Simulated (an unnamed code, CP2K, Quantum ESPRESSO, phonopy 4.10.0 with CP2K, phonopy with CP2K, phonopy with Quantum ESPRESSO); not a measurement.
# AlH3 (Pm-3m): what a setting does to phonons from forces, part 3 of 3

Aim: how the phonons of AlH3 (Pm-3m) from displaced cells move with one setting.

Quantum ESPRESSO 7.5; DFT LDA, scalar-relativistic, plane waves, JTH PAW pseudopotentials (first level; the others are named where they enter).

So far, highest optical zone-centre mode (no LO-TO term) (cm⁻¹): step 5 (force constants by phonopy, Quantum ESPRESSO LDA (own cell)) 1912; step 7 (force constants by phonopy, cutoff 900 Ry, LDA, phonopy 4.10.0 with CP2K) 1882; step 10 (from forces to phonons, cutoff 150 Ry, LDA, phonopy 4.10.0 with CP2K) 3071; step 13 (force constants by phonopy, cutoff 250 Ry, LDA, phonopy 4.10.0 with CP2K) 1878; step 16 (force constants by phonopy, cutoff 400 Ry, LDA, phonopy 4.10.0 with CP2K) 1882.

The structure was built from a prototype and need not be the compound's stable phase.

### Step 18. Displaced cells, cutoff 600 Ry

Level of this step: DFT LDA, Gaussian and plane waves, DZVP-MOLOPT-SR-GTH basis, GTH pseudopotentials (CP2K).

Input file forces.py:

```python
import os
import numpy as np
from ase.io import read, write
from ase.units import Rydberg
from ase.calculators.cp2k import CP2K
from glob import glob

INP = '''&FORCE_EVAL
 &DFT
  &XC
   &XC_FUNCTIONAL PADE
   &END
  &END
  &MGRID
   REL_CUTOFF 60
  &END
  &QS
   EPS_DEFAULT 1E-12
  &END
  &KPOINTS
   SCHEME MONKHORST-PACK 12 12 12
   GAMMA_CENTERED T
  &END
  &SCF
   EPS_SCF 2E-8
   SCF_GUESS ATOMIC
   ADDED_MOS 8
   &DIAGONALIZATION
   &END
   &MIXING
    METHOD BROYDEN_MIXING
    ALPHA 0.2
    NBUFFER 10
   &END
   &SMEAR
    METHOD FERMI_DIRAC
    ELECTRONIC_TEMPERATURE 1160
   &END
  &END
 &END
&END'''

def calculator(label):
    return CP2K(command='mpirun -n 4 cp2k.psmp -s', label=label, xc=None, basis_set='DZVP-MOLOPT-SR-GTH', basis_set_file='BASIS_MOLOPT',
                potential_file='GTH_POTENTIALS', pseudo_potential='GTH-PADE', cutoff=600 * Rydberg, max_scf=200,
                stress_tensor=False, print_level='MEDIUM', inp=INP)

forces = []
for name in sorted(glob('POSCAR-*')):
    atoms = read(name, format='vasp')
    atoms.calc = calculator(name.replace('POSCAR', 'disp'))
    forces.append(atoms.get_forces())
    print(name, 'energy', round(atoms.get_potential_energy(), 6), 'eV  largest force', round(float(abs(forces[-1]).max()), 5), 'eV/A', flush=True)
    atoms.calc.close()
np.save('forces.npy', np.array(forces))
```

Input file POSCAR:

```
Al H 
 1.0000000000000000
     3.3857802000000001    0.0000000000000000    0.0000000000000000
     0.0000000000000000    3.3857802000000001    0.0000000000000000
     0.0000000000000000    0.0000000000000000    3.3857802000000001
 Al  H  
   1   3
Direct
  0.0000000000000000  0.0000000000000000  0.0000000000000000
  0.5000000000000000  0.0000000000000000  0.0000000000000000
  0.0000000000000000  0.5000000000000000  0.0000000000000000
  0.0000000000000000  0.0000000000000000  0.5000000000000000
```

Input file displace.py:

```python
import phonopy
from phonopy.interface.calculator import read_crystal_structure, write_supercells_with_displacements

cell, info = read_crystal_structure('POSCAR', interface_mode='vasp')
ph = phonopy.Phonopy(cell, supercell_matrix=[1, 1, 1], primitive_matrix='P')
ph.generate_displacements(distance=0.02)
write_supercells_with_displacements('vasp', ph.supercell, ph.supercells_with_displacements)
ph.save('phonopy_disp.yaml')
print(len(ph.supercells_with_displacements), 'displaced supercells of', len(ph.supercell), 'atoms')
```

The run is started by

```sh
$ python displace.py
$ python forces.py
```

The log of the run:

```text
POSCAR-001 energy -103.636976 eV  largest force 0.18924 eV/A
POSCAR-002 energy -103.637412 eV  largest force 0.17636 eV/A
```

The largest force components lie between 0.18 and 0.19 eV/Å.

### Step 19. Force constants by phonopy, cutoff 600 Ry

Input file phonons.py:

```python
import numpy as np
import phonopy

ph = phonopy.load('phonopy_disp.yaml', produce_fc=False, is_nac=False)
f = np.load('forces.npy')
ph.forces = f - f.mean(axis=1, keepdims=True)
ph.produce_force_constants()
ph.symmetrize_force_constants()
ph.run_qpoints([[0, 0, 0]])
print('THz', np.round(ph.qpoints.frequencies[0], 3))
ph.set_irreps([0, 0, 0], degeneracy_tolerance=0.05)
ph.show_irreps()
```

The run is started by

```sh
$ python phonons.py
```

The log of the run:

```text
THz [-0.    -0.     0.    15.632 15.632 15.632 17.758 17.758 17.758 56.411
 56.411 56.411]

-------------------------------
  Irreducible representations
-------------------------------
q-point: [0. 0. 0.]
Point group: m-3m
Point group at q-point: m-3m

Original rotation matrices:

     1         2         3         4         5         6
 --------  --------  --------  --------  --------  --------
  1  0  0  -1  0  0   0 -1  0   0  1  0  -1  0  0   1  0  0
  0  1  0   0 -1  0   1  0  0  -1  0  0   0 -1  0   0  1  0
  0  0  1   0  0 -1   0  0  1   0  0 -1   0  0  1   0  0 -1

     7         8         9        10        11        12
 --------  --------  --------  --------  --------  --------
[...]
13        14        15        16        17        18
 --------  --------  --------  --------  --------  --------
[...]
37        38        39        40        41        42
[...]
43        44        45        46        47        48
[...]
Transformation matrix:

 1.000  0.000  0.000
 0.000  1.000  0.000
 0.000  0.000  1.000
[...]
C4^2       sgh       C2        sgd       C3        S6
[...]
C2        sgd       C3        S6        C4        S4
[...]
C3        S6        C2        sgd       C3        S6
[...]
C4        S4        C3        S6        C4        S4
[...]
C3        S6        C2        sgd       C3        S6
 --------  --------  --------  --------  --------  --------
[...]
C2        sgd       C3        S6        C4        S4
 --------  --------  --------  --------  --------  --------
[...]
0  0 -1   0  0  1   0  0 -1   0  0  1   0  0 -1   0  0  1
  0 -1  0   0  1  0  -1  0  0   1  0  0   0  1  0   0 -1  0

Character table:

  1 (  -0.000): T1u
    ( 3,   0.0) ( 3, 180.0) ( 1,   0.0) ( 1, 180.0) ( 1, 180.0) ( 1,   0.0)
    ( 1,   0.0) ( 1, 180.0) ( 1, 180.0) ( 1,   0.0) ( 1, 180.0) ( 1,   0.0)
    ( 1, 180.0) ( 1,   0.0) ( 1, 180.0) ( 1,   0.0) ( 0,   0.0) ( 0,   0.0)
[...]
4 (  15.632): T1u
[...]
7 (  17.758): T2u
[...]
10 (  56.411): T1u
[...]
( 0,   0.0) ( 0,   0.0) ( 1, 180.0) ( 1,   0.0) ( 0,   0.0) ( 0,   0.0)
    ( 1, 180.0) ( 1,   0.0) ( 0,   0.0) ( 0,   0.0) ( 1,   0.0) ( 1, 180.0)
```

The highest optical mode goes from 1912 cm⁻¹ in the first run to 1882 cm⁻¹ in the same cell.

### Step 20. Side by side: Quantum ESPRESSO LDA JTH PAW 40 (own cell) and CP2K LDA DZVP-MOLOPT-SR-GTH 600

Optical modes, paired by symmetry label. Frequencies side by side, by row:

```csv
q (reciprocal lattice),mode,Quantum ESPRESSO LDA JTH PAW 40 (own cell) (cm⁻¹),CP2K LDA DZVP-MOLOPT-SR-GTH 600 (cm⁻¹)
0 0 0,4,481.7,521.4
0 0 0,5,481.7,521.4
0 0 0,6,481.7,521.4
0 0 0,7,562.4,592.3
0 0 0,8,562.4,592.3
0 0 0,9,562.4,592.3
0 0 0,10,1912,1882
0 0 0,11,1912,1882
0 0 0,12,1912,1882
```

The largest difference on the solved modes is 39.7 cm⁻¹, 2.1 % of the first level's highest frequency, on a mode that goes from 482 to 521 cm⁻¹.

### Step 21. All levels side by side

Results are set side by side.

Optical modes at the zone centre, no LO-TO term. Levels:

```csv
level,volume (Å³/atom),highest (cm⁻¹),median (cm⁻¹),lowest optical (cm⁻¹),imaginary modes
Quantum ESPRESSO LDA JTH PAW 40 (own cell),9.703,1912,562.4,481.7,0
CP2K LDA DZVP-MOLOPT-SR-GTH 900,9.703,1882,592.3,521.4,0
CP2K LDA DZVP-MOLOPT-SR-GTH 150,9.703,3071,-1282,-3518,6
CP2K LDA DZVP-MOLOPT-SR-GTH 250,9.703,1878,579.2,517.7,0
CP2K LDA DZVP-MOLOPT-SR-GTH 400,9.703,1882,592.3,521.4,0
CP2K LDA DZVP-MOLOPT-SR-GTH 600,9.703,1882,592.3,521.4,0
```

The highest mode spans 1878.3 to 3070.9 cm⁻¹ over the rows.

### Step 22. Summary of results

| Property | Result |
| --- | --- |
| space group after relaxation | Pm-3m |
| highest and lowest optical mode, Quantum ESPRESSO LDA JTH PAW 40 (own cell) | 1912 and 482 cm⁻¹ |
| highest and lowest optical mode, CP2K LDA DZVP-MOLOPT-SR-GTH 900 | 1882 and 521 cm⁻¹ |
| highest and lowest optical mode, CP2K LDA DZVP-MOLOPT-SR-GTH 150 | 3071 and -3518 cm⁻¹ |
| highest and lowest optical mode, CP2K LDA DZVP-MOLOPT-SR-GTH 250 | 1878 and 518 cm⁻¹ |
| highest and lowest optical mode, CP2K LDA DZVP-MOLOPT-SR-GTH 400 | 1882 and 521 cm⁻¹ |
| highest and lowest optical mode, CP2K LDA DZVP-MOLOPT-SR-GTH 600 | 1882 and 521 cm⁻¹ |
| highest optical zone-centre mode (no LO-TO term) (first level) | 1912 cm⁻¹ |

Beside CP2K LDA DZVP-MOLOPT-SR-GTH 900, CP2K LDA DZVP-MOLOPT-SR-GTH 250, CP2K LDA DZVP-MOLOPT-SR-GTH 400 and CP2K LDA DZVP-MOLOPT-SR-GTH 600 hold all modes within the tolerance of 19 cm⁻¹, while CP2K LDA DZVP-MOLOPT-SR-GTH 150 moves one by 4110.0 cm⁻¹. Against the plane-wave reference CP2K LDA DZVP-MOLOPT-SR-GTH 900 misses by 1.8 % of its highest frequency (root mean square), an offset that the series doesn't resolve (program, basis, potentials). With Quantum ESPRESSO LDA the optical modes of AlH3 at the zone centre run from 482 to 1912 cm⁻¹, so it is stable at Γ. Only CP2K LDA DZVP-MOLOPT-SR-GTH 150 has imaginary modes at the zone centre. All members share one cell. These are harmonic frequencies at zero temperature: anharmonic shifts and linewidths and thermal expansion are left out. In a metal the frequencies hang on the k mesh and the smearing, most of all near Kohn anomalies. The unnamed code's run uses PAW files made for PBE under another functional. The structure is a hypothetical one, built on a prototype. The electrons are smeared by 0.0999611 eV in the forces, which acts like an electron temperature; in a metal or semimetal, modes can move by several per cent with it and with the k mesh.

[Host names and launcher messages were left out of these logs when they were recorded.]

[Logs are printed without paths, hosts, clocks, repeated set-up lines and the standing remarks that a program may print on its own settings, such as how far it seeks lower states.]

[Hosts, paths, dates, database ids (printed as entryN), source tags and the programs' standing remarks are cut or masked in the printed files.]
